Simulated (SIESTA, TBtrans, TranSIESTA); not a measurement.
# Green-function transport: C2 in line between two Rh chains (relaxed at zero bias, lead layers held), part 3 of 5

Aim: the current through C2 in line between two Rh chains (relaxed at zero bias, lead layers held) as the bias grows, with the potential solved under bias. The current runs along the third cell vector; the first and last atoms are layers of the leads.

SIESTA 5.4.2, TranSIESTA 5.4.2 and TBtrans 5.4.2; PBE, numerical atomic orbitals (DZP), PseudoDojo norm-conserving files converted to PSML; Green functions with half-infinite leads (the session's first sound run).

So far, transmission at the Fermi level: step 5 (T(E) at 0 V, case first run) 2.30. Also open channels of the lead: step 5 5.99.

### Step 6. Self-consistent junction under bias, bias 0.25 V

This step: PBE, numerical atomic orbitals (DZP), PseudoDojo norm-conserving files converted to PSML; open system by non-equilibrium Green functions (TranSIESTA 5.4.2).

The lower lead's level is set to +0.125 eV and the upper one's to -0.125 eV. The run starts from the density of the voltage before, since a large jump in bias often fails to converge.

File DEV.fdf:

```
SystemLabel DEV
NumberOfAtoms 14
NumberOfSpecies 2
%block ChemicalSpeciesLabel
  1 45 Rh
  2 6 C
%endblock ChemicalSpeciesLabel
LatticeConstant 1.0 Ang
%block LatticeVectors
  9.000000 0.000000 0.000000
  0.000000 9.000000 0.000000
  0.000000 0.000000 30.071400
%endblock LatticeVectors
AtomicCoordinatesFormat Ang
%block AtomicCoordinatesAndAtomicSpecies
  4.500000 4.500000 1.150000 1
  4.500000 4.500000 3.450000 1
  4.500000 4.500000 5.750000 1
  4.500000 4.500000 8.050000 1
  4.500000 4.500000 10.298060 1
  4.500000 4.500000 12.543693 1
  4.500000 4.500000 14.380955 2
  4.500000 4.500000 15.690444 2
  4.500000 4.500000 17.527709 1
  4.500000 4.500000 19.773348 1
  4.500000 4.500000 22.021400 1
  4.500000 4.500000 24.321400 1
  4.500000 4.500000 26.621400 1
  4.500000 4.500000 28.921400 1
%endblock AtomicCoordinatesAndAtomicSpecies
XC.Functional GGA
XC.Authors PBE
PAO.BasisSize DZP
PAO.EnergyShift 0.01 Ry
PAO.SplitNorm 0.15
Mesh.Cutoff 300 Ry
ElectronicTemperature 300 K
Spin non-polarized
MaxSCFIterations 120
SCF.MustConverge true
SCF.DM.Tolerance 0.002
SCF.H.Tolerance 0.03 eV
TS.SCF.DM.Tolerance 0.0001
TS.SCF.H.Tolerance 3.675e-04 Ry
SCF.Mixer.Method Pulay
SCF.Mixer.Weight 0.1
SCF.Mixer.History 4
WriteMullikenPop 1
%block kgrid.MonkhorstPack
  1 0 0 0.0
  0 1 0 0.0
  0 0 5 0.0
%endblock kgrid.MonkhorstPack
%block TS.Elecs
  Left
  Right
%endblock TS.Elecs
%block TS.Elec.Left
  HS ELEC.TSHS
  chemical-potential Left
  semi-inf-direction -A3
  electrode-position 1
  bulk true
  Eta 0.0001 eV
  Out-of-core true
  tbt.Out-of-core false
%endblock TS.Elec.Left
%block TS.Elec.Right
  HS ELEC.TSHS
  chemical-potential Right
  semi-inf-direction +A3
  electrode-position end -1
  bulk true
  Eta 0.0001 eV
  Out-of-core true
  tbt.Out-of-core false
%endblock TS.Elec.Right
%block TS.ChemPots
  Left
  Right
%endblock TS.ChemPots
%block TS.ChemPot.Left
  mu V/2
  contour.eq
    begin
      C-Left
      T-Left
    end
%endblock TS.ChemPot.Left
%block TS.Contour.C-Left
  part circle
  from -100.0 eV + V/2 to -10 kT + V/2
  points 40
  method g-legendre
%endblock TS.Contour.C-Left
%block TS.Contour.T-Left
  part tail
  from prev to inf
  points 10
  method g-fermi
%endblock TS.Contour.T-Left
%block TS.ChemPot.Right
  mu -V/2
  contour.eq
    begin
      C-Right
      T-Right
    end
%endblock TS.ChemPot.Right
%block TS.Contour.C-Right
  part circle
  from -100.0 eV - V/2 to -10 kT - V/2
  points 40
  method g-legendre
%endblock TS.Contour.C-Right
%block TS.Contour.T-Right
  part tail
  from prev to inf
  points 10
  method g-fermi
%endblock TS.Contour.T-Right
TS.Elecs.Neglect.Principal true
TS.Contours.Eq.Pole 2.5 eV
%block TS.Contours.nEq
  neq
%endblock TS.Contours.nEq
%block TS.Contour.nEq.neq
  part line
  from -|V|/2 - 5 kT to |V|/2 + 5 kT
  delta 0.02 eV
  method mid-rule
%endblock TS.Contour.nEq.neq
SaveElectrostaticPotential true
DM.UseSaveDM true
SolutionMethod transiesta
TS.Voltage 0.25 eV
TS.SCF.dQ.Converge false
TS.Contours.nEq.Eta 0.005 eV
```

Launch:

```
$ OMP_NUM_THREADS=1 mpirun -n 4 siesta DEV.fdf > main.scf0.25.out
```

Log:

```text
[set-up: chosen lines alone; mixer, timer, moment and ruler lines and repeats of a warning are left out throughout]
                           *  WELCOME TO SIESTA  *
reinit: Reading from file DEV.fdf
reinit: System Label: DEV
Semicore shell(s) with  8 electrons included in the valence for Rh
# WARNING: This information might be incomplete!
siesta: System type = chain
initatomlists: Number of atoms, orbitals, and projectors:     14   254   232
redata: Spin configuration                          = none
redata: Mesh Cutoff                                 =   300.0000 Ry
redata: Max. number of SCF Iter                     =      120
Total number of electrons:   212.000000
siesta: k-grid: Number of k-points = 3
ts: Voltage                                         =    0.2500 Volts
ts: Electronic temperature                          =  300.000000 K
ts: Solution method                                 =    BTD
ts:           >> Electrodes <<
ts: >> Left
ts:   Semi-infinite direction for electrode         = negative wrt. E3
ts:   Chemical shift                                =    0.125000 eV
ts:   Electronic temperature                        =  300.000000 K
ts:   Bulk H, S in electrode region                 =    T
ts: >> Right
ts:   Semi-infinite direction for electrode         = positive wrt. E3
ts:   Chemical shift                                =   -0.125000 eV
ts:   Electronic temperature                        =  300.000000 K
ts:   Bulk H, S in electrode region                 =    T
ts:            >> Residual contour <<
ts:    Number of poles                              =   16
ts:    Number of poles                              =   16
ts:          >> Equilibrium contour <<
ts:         >> non-Equilibrium contour <<
 Left principal cell is perfect!
 Right principal cell is perfect!
Attempting to read DM, EDM from TSDE file... Succeeded...
                     *  WELCOME TO TRANSIESTA  *
InitMesh: MESH = 96 x 96 x 320 = 2949120
InitMesh: Mesh cutoff (required, used) =   300.000   312.964 Ry
[...]
transiesta: Charge distribution, target =    212.00000
Total charge                  [Q]  :    212.00597
Device                        [D]  :     75.42891
Left                          [E1] :    67.19030
Left                 / device [C1] :     0.69010
Right                         [E2] :    67.18966
Right                / device [C2] :     0.69011
Other                         [O]  :      0.81688
Excess charge                [dQ]  :  5.97256E-03
ts-q:         D        E1        C1        E2        C2         dQ
ts-q:    74.389    67.190     0.714    67.190     0.667 -0.103E+01
[...]
iscf     Eharris(eV)        E_KS(eV)     FreeEng(eV)     dDmax    Ef(eV) dHmax(eV)
ts-scf:    1   -48548.376065   -48584.499369   -48584.499369  0.387221 -4.596487 21.782085
ts-q:    76.899    67.190     0.668    67.190     0.603  0.137E+01
ts-scf:    2   -48073.404397   -48458.978028   -48458.978028  0.950163 -4.596487 57.049017
ts-q:    79.543    67.190     0.734    67.190     0.726  0.420E+01
ts-scf:    3   -48546.653994   -48589.693605   -48589.693605  0.945327 -4.596487 37.688069
ts-q:    77.518    67.190     0.692    67.190     0.710  0.212E+01
ts-scf:    4   -48613.746028   -48601.644633   -48601.644633  0.216239 -4.596487 24.151564
ts-q:    76.567    67.190     0.698    67.190     0.694  0.116E+01
ts-scf:    5   -48604.387999   -48602.787247   -48602.787247  0.100791 -4.596487 16.938413
ts-q:    71.185    67.190     0.712    67.190     0.640 -0.427E+01
ts-scf:    6   -48277.333208   -48519.983206   -48519.983206  0.892054 -4.596487 54.340658
ts-q:    76.734    67.190     0.696    67.190     0.689  0.132E+01
ts-scf:    7   -48573.069802   -48605.173413   -48605.173413  0.882039 -4.596487 15.182607
ts-q:    76.172    67.190     0.694    67.190     0.685  0.747E+00
ts-scf:    8   -48605.526196   -48605.214484   -48605.214484  0.047675 -4.596487 10.148114
ts-q:    76.077    67.190     0.694    67.190     0.684  0.652E+00
ts-scf:    9   -48605.463029   -48605.284278   -48605.284278  0.013171 -4.596487  8.794088
ts-q:    75.362    67.190     0.695    67.190     0.685 -0.612E-01
ts-scf:   10   -48599.874668   -48603.479889   -48603.479889  0.100020 -4.596487  0.984012
ts-q:    75.722    67.190     0.694    67.190     0.681  0.294E+00
ts-scf:   11   -48605.314204   -48604.793022   -48604.793022  0.071372 -4.596487  4.205851
ts-q:    75.252    67.190     0.696    67.190     0.684 -0.172E+00
[... further lines left out ...]
ts-q:    75.428    67.190     0.695    67.190     0.684  0.349E-02
ts-scf:   28   -48603.748479   -48603.746194   -48603.746194  0.000295 -4.596487  0.039851
ts-q:    75.430    67.190     0.695    67.190     0.684  0.586E-02
ts-scf:   29   -48603.771994   -48603.759158   -48603.759158  0.001014 -4.596487  0.010605
ts-q:    75.431    67.190     0.695    67.190     0.684  0.695E-02
ts-scf:   30   -48603.770650   -48603.764927   -48603.764927  0.000315 -4.596487  0.014521
ts-q:    75.429    67.190     0.695    67.190     0.684  0.451E-02
ts-scf:   31   -48603.740541   -48603.752714   -48603.752714  0.000373 -4.596487  0.022037
ts-q:    75.429    67.190     0.695    67.190     0.684  0.495E-02
ts-scf:   32   -48603.758380   -48603.755525   -48603.755525  0.000333 -4.596487  0.019832
ts-q:    75.430    67.190     0.695    67.190     0.684  0.538E-02
ts-scf:   33   -48603.759321   -48603.757471   -48603.757471  0.000249 -4.596487  0.011408
ts-q:    75.429    67.190     0.695    67.190     0.684  0.513E-02
ts-scf:   34   -48603.755239   -48603.756348   -48603.756348  0.000179 -4.596487  0.010618
ts-q:    75.430    67.190     0.695    67.190     0.684  0.577E-02
ts-scf:   35   -48603.764115   -48603.760246   -48603.760246  0.000178 -4.596487  0.006058
ts-q:    75.430    67.190     0.695    67.190     0.684  0.640E-02
ts-scf:   36   -48603.767510   -48603.763886   -48603.763886  0.000435 -4.596487  0.009469
ts-q:    75.430    67.190     0.695    67.190     0.684  0.599E-02
ts-scf:   37   -48603.759342   -48603.761620   -48603.761620  0.000140 -4.596487  0.003613
ts-q:    75.430    67.190     0.695    67.190     0.684  0.569E-02
ts-scf:   38   -48603.758329   -48603.759960   -48603.759960  0.000117 -4.596487  0.003152
ts-q:    75.430    67.190     0.695    67.190     0.684  0.602E-02
ts-scf:   39   -48603.763582   -48603.761779   -48603.761779  0.000080 -4.596487  0.002007
SCF Convergence by DM+H criterion
max |DM_out - DM_in|         :     0.0000799352
max |H_out - H_in|      (eV) :     0.0020065817
     Q(TS) - Q(dev)          :     0.0060181380
SCF cycle converged after 39 iterations
[...]
siesta: E_KS(eV) =           -38560.7734
[...]
Max    3.287758    constrained
[...]
Max    3.287758    constrained
[...]
transiesta: Charge distribution, target =    212.00000
Total charge                  [Q]  :    212.00602
Device                        [D]  :     75.43011
Left                          [E1] :    67.19030
Left                 / device [C1] :     0.69508
Right                         [E2] :    67.18966
Right                / device [C2] :     0.68398
Other                         [O]  :      0.81688
Excess charge                [dQ]  :  6.01814E-03
[...]
siesta: Final energy (eV):
siesta:  Band Struct. =   -6351.004069
siesta:       Kinetic =   12995.101675
siesta:       Hartree =   30624.187318
siesta:         Edftu =       0.000000
siesta:       Eso     =       0.000000
siesta:    Ext. field =       0.000000
siesta:         Exch. =   -5910.584631
siesta:         Corr. =    -361.442353
siesta:     Bulk bias =       0.000000
siesta:   Exch.-corr. =   -6272.026984
siesta:  Ion-electron =  -75377.240257
siesta:       Ion-ion =    -530.795136
siesta:       Ekinion =       0.000000
siesta: D3 dispersion =       0.000000
siesta:         Total =  -38560.773385
ts:         E-dN  =      -0.010655
ts:     Band Stru =   -2191.909919
ts:       Kinetic =    4475.938475
ts:      Ion-elec =  -76901.065451
ts:         Total =  -48603.761779
siesta:         Fermi =      -4.596487
siesta: Atomic forces (eV/Ang):
siesta:      1    0.000000    0.000000   -0.526637
siesta:      2   -0.000000   -0.000000    0.186232
siesta:      3   -0.000000   -0.000000    0.026015
siesta:      4   -0.000000   -0.000000    2.302352
siesta:      5   -0.000000    0.000000   -3.287758
siesta:      6    0.000000   -0.000000   -0.006706
siesta:      7    0.000000    0.000000   -0.025770
siesta:      8   -0.000000   -0.000000    0.090788
siesta:      9   -0.000000   -0.000000   -0.035369
siesta:     10    0.000000   -0.000000    2.755355
siesta:     11    0.000000   -0.000000   -1.670261
siesta:     12   -0.000000   -0.000000   -0.005757
siesta:     13    0.000000   -0.000000   -0.198912
siesta:     14   -0.000000   -0.000000    0.324939
siesta: ----------------------------------------
siesta:    Tot   -0.000000   -0.000000   -0.071492
[...]
WARNING: BASIS_ENTHALPY and BASIS_HARRIS_ENTHALPY files are deprecated. They will be removed in future releases.
[...]
Mulliken Atomic Populations:
Atom #   charge [q] valence [e]  Species
     1     0.002560   16.997440  Rh
     2    -0.011591   17.011591  Rh
     3     0.024687   16.975313  Rh
     4     0.038058   16.961942  Rh
     5    -0.068927   17.068927  Rh
     6     0.061993   16.938007  Rh
     7    -0.060448    4.060448  C
     8    -0.061557    4.061557  C
     9     0.082523   16.917477  Rh
    10    -0.073226   17.073226  Rh
    11     0.043596   16.956404  Rh
    12     0.024192   16.975808  Rh
    13    -0.011034   17.011034  Rh
    14     0.003156   16.996844  Rh
--------------------
 Total    -0.006018
[...]
dhscf: Vacuum level (max, mean) =    0.552447    0.160336 eV
[...]
Job completed
Job completed
```

The job ended after 52 s (4 MPI ranks of Intel Xeon Platinum 8559C (Emerald Rapids), shared host; peak memory 1.1 GiB).

Numbers from this step:

```
excess charge of the open region : 0.00602 e
```

The potential energy less that at 0 V, bias 0.25 V oscillates, so the rows of the table below give means over windows of 1 Å about each position, cut where the curve ends. Its maxima inside the range that stand out by 2 % of the span (Å: eV): 8.0: 0.127, 10.2: 0.137, 12.5: 0.158, 19.1: -0.0731, 20.4: -0.0910, 24.8: -0.117. Its minima: 5.2: 0.117, 9.7: 0.0914, 11.0: 0.0742, 17.6: -0.159, 19.8: -0.140, 22.2: -0.127.

Electrostatic, mean over the points within 1.5 Å of the atoms' projections. Potential energy less that at 0 V, bias 0.25 V against z; means over each step:

z (Å), potential energy less that at 0 V, bias 0.25 V (eV) and a bar from the least value:
```
        0      0.124 ##############################
        1      0.123 ##############################
        2      0.121 #############################
        3      0.119 #############################
        4      0.118 #############################
        5      0.117 #############################
        6      0.118 #############################
        7      0.122 ##############################
        8      0.126 ##############################
        9      0.110 ############################
       10      0.112 ############################
       11      0.084 #########################
       12      0.112 ############################
       13      0.102 ###########################
       14      0.035 ###################
       15     -0.001 ###############
       16     -0.034 ###########
       17     -0.095 ####
       18     -0.120 #
       19     -0.082 #####
       20     -0.114 #
       21     -0.110 ##
       22     -0.126 
       23     -0.122 
       24     -0.118 #
       25     -0.117 #
       26     -0.118 #
       27     -0.120 #
       28     -0.122 
       29     -0.124
```

The open region is not held to a fixed charge; it ends 0.0060 electron over neutrality, which is small.

### Step 7. Transmission and current under bias, bias 0.25 V

This step: PBE, numerical atomic orbitals (DZP), PseudoDojo norm-conserving files converted to PSML; open system by non-equilibrium Green functions (TBtrans 5.4.2).

The transmission is formed anew from the Hamiltonian under bias, and the current is its integral weighted by the difference of the leads' Fermi functions.

File TBT.fdf:

```
TS.Voltage 0.25 eV
%block TBT.k
  1 0 0 0.0
  0 1 0 0.0
  0 0 1 0.0
%endblock TBT.k
%block TBT.Contour.line
  from -2.0125 eV to 2.0125 eV
  delta 0.025 eV
  method mid-rule
%endblock TBT.Contour.line
TBT.T.Bulk true
TBT.DOS.Gf true
TBT.T.Eig 3
TBT.Elecs.Eta 0.0001 eV
TBT.DOS.A true
TBT.Current.Orb true
%include DEV.fdf
```

Launch:

```
$ OMP_NUM_THREADS=1 mpirun -n 4 tbtrans TBT.fdf > main.tbt0.25.out
```

Log:

```text
[set-up: chosen lines alone; mixer, timer, moment and ruler lines and repeats of a warning are left out throughout]
                           *  WELCOME TO TBtrans  *
reinit: Reading from file TBT.fdf
reinit: System Label: DEV
tbt: Number of transport k-points = 1
tbt: Electronic temperature (reference)             =  300.0000 K
tbt: Voltage                                        =    0.2500 Volts
tbt:           >> Electrodes <<
tbt: >> Left
tbt:   Chemical shift                               =    0.125000 eV
tbt:   Electronic temperature                       =  300.000000 K
tbt:   Electrode self-energy imaginary Eta          =  0.1000E-03 eV
tbt: >> Right
tbt:   Chemical shift                               =   -0.125000 eV
tbt:   Electronic temperature                       =  300.000000 K
tbt:   Electrode self-energy imaginary Eta          =  0.1000E-03 eV
ts:              >> TBtrans contour <<
 Left principal cell is perfect!
 Right principal cell is perfect!
Region (6): [A]-device
  [ 5 -- 10 ]
  [ 1 -- 4 ]
  [ 5 -- 8 ]
  [ 11 -- 14 ]
  [ 7 -- 10 ]
Region (2): [TRI] device region
tbt: [memory] sum of electrode and sparse: 1.233 MB
tbt: Estimated file size of DEV.TBT.nc: 5.100 MB
[...]
Currents (ensure entire Fermi function window):
Left -> Right, V [V] / I [A]: 0.250000     V / 0.222675E-04 A
Left -> Right, V [V] / P [W]: 0.250000     V / -.279372E-05 W
```

It took 3 s on 4 MPI ranks; peak memory 0.19 GiB.

This step gave:

- transmission at the Fermi level: 2.300
- current: 4.45e-5 A, both spins

One spin; bias 0.25 V. Transmission against energy, zero at the mean Fermi level:

```csv
energy (eV),transmission
-2.000,2.19
-1.900,2.19
-1.800,2.19
-1.700,2.19
-1.600,2.19
-1.500,2.19
-1.400,2.20
-1.300,2.20
-1.200,2.21
-1.100,2.22
-1.000,2.24
-0.900,2.25
-0.800,2.27
-0.700,2.29
-0.600,2.31
-0.500,2.32
-0.400,2.33
-0.300,2.33
-0.200,2.32
-0.100,2.31
0.000,2.30
0.100,2.28
0.200,2.27
0.300,2.26
0.400,2.25
0.500,2.26
0.600,2.27
0.700,2.32
0.775,2.69
0.800,2.59
0.900,2.28
1.000,0.370
1.100,0.220
1.200,0.137
1.300,0.101
1.400,0.0811
1.500,0.0683
1.600,0.0597
1.700,0.0535
1.800,0.0490
1.900,0.0456
2.000,0.0430
```

The current is 44.5 μA for both spins, so I/V is 2.30 G0. TBtrans prints one spin, half of that. By hand: Landauer's sum over the window from -0.125 to 0.125 eV: T at five even points is 2.32, 2.31, 2.30, 2.29, 2.28, Simpson's rule gives a mean of 2.30, and I ≈ 77.48 µS × 2.30 × 0.25 V = 44.5 μA, with sharp Fermi edges.

### Step 8. The open system under bias, bias 0.5 V

This step: PBE, numerical atomic orbitals (DZP), PseudoDojo norm-conserving files converted to PSML; open system by non-equilibrium Green functions (TranSIESTA 5.4.2).

The bias moves on to 0.5 V from the last converged density.

Changes to DEV.fdf since step 6:

```diff
@@ -135,3 +135,3 @@
 SolutionMethod transiesta
-TS.Voltage 0.25 eV
+TS.Voltage 0.5 eV
 TS.SCF.dQ.Converge false
```

Launch:

```
$ OMP_NUM_THREADS=1 mpirun -n 4 siesta DEV.fdf > main.scf0.5.out
```

Log:

```text
[...]
initatomlists: Number of atoms, orbitals, and projectors:     14   254   232
siesta: k-grid: Number of k-points = 3
ts: Voltage                                         =    0.5000 Volts
Attempting to read DM, EDM from TSDE file... Succeeded...
InitMesh: MESH = 96 x 96 x 320 = 2949120
[...]
iscf     Eharris(eV)        E_KS(eV)     FreeEng(eV)     dDmax    Ef(eV) dHmax(eV)
[...]
ts-scf:   29   -48603.663177   -48603.660011   -48603.660011  0.000492 -4.596487  0.006185
ts-q:    75.434    67.190     0.699    67.190     0.676  0.586E-02
[...]
ts-q:    75.434    67.190     0.699    67.190     0.676  0.603E-02
ts-scf:   32   -48603.660363   -48603.661829   -48603.661829  0.000056 -4.596487  0.001993
[...]
SCF Convergence by DM+H criterion
max |DM_out - DM_in|         :     0.0000564855
max |H_out - H_in|      (eV) :     0.0019930393
     Q(TS) - Q(dev)          :     0.0060277036
SCF cycle converged after 32 iterations
Total charge                  [Q]  :    212.00603
Excess charge                [dQ]  :  6.02770E-03
siesta:         Total =  -38560.673435
siesta:         Fermi =      -4.596487
dhscf: Vacuum level (max, mean) =    0.552174    0.160433 eV
Job completed
```

Wall time 43 s (4 MPI ranks); peak memory 1.1 GiB.

The potential energy less that at 0 V, bias 0.5 V oscillates, so the rows of the table below give means over windows of 1 Å about each position, cut where the curve ends. Its maxima inside the range that stand out by 2 % of the span (Å: eV): 8.0: 0.254, 10.2: 0.274, 12.5: 0.315, 19.1: -0.145, 20.4: -0.183, 24.8: -0.235. Its minima: 5.2: 0.234, 9.7: 0.183, 11.0: 0.151, 17.6: -0.321, 19.8: -0.284, 22.1: -0.255.

Electrostatic, mean over the points within 1.5 Å of the atoms' projections. Table of potential energy less that at 0 V, bias 0.5 V by z; means over each step:

```csv
z (Å),"potential energy less that at 0 V, bias 0.5 V (eV)"
0,0.249
1,0.246
2,0.242
3,0.239
4,0.236
5,0.234
6,0.236
7,0.244
8,0.251
9,0.218
10,0.225
11,0.170
12,0.223
13,0.205
14,0.0712
15,-0.00392
16,-0.0706
17,-0.190
18,-0.242
19,-0.164
20,-0.231
21,-0.224
22,-0.253
23,-0.245
24,-0.237
25,-0.235
26,-0.237
27,-0.240
28,-0.244
29,-0.247
```

The open region is not held to a fixed charge; it ends 0.0060 electron over neutrality, which is small.

[end of part 3 of 5]

[Logs are printed without paths, hosts, clocks, repeated set-up lines and the standing remarks that a program may print on its own settings, such as how far it seeks lower states.]

[Hosts, paths, dates, database ids (printed as entryN), source tags and the programs' standing remarks are cut or masked in the printed files.]

[The hand estimate by Mott's formula is printed only where it lies within 25 % of the full integral.]
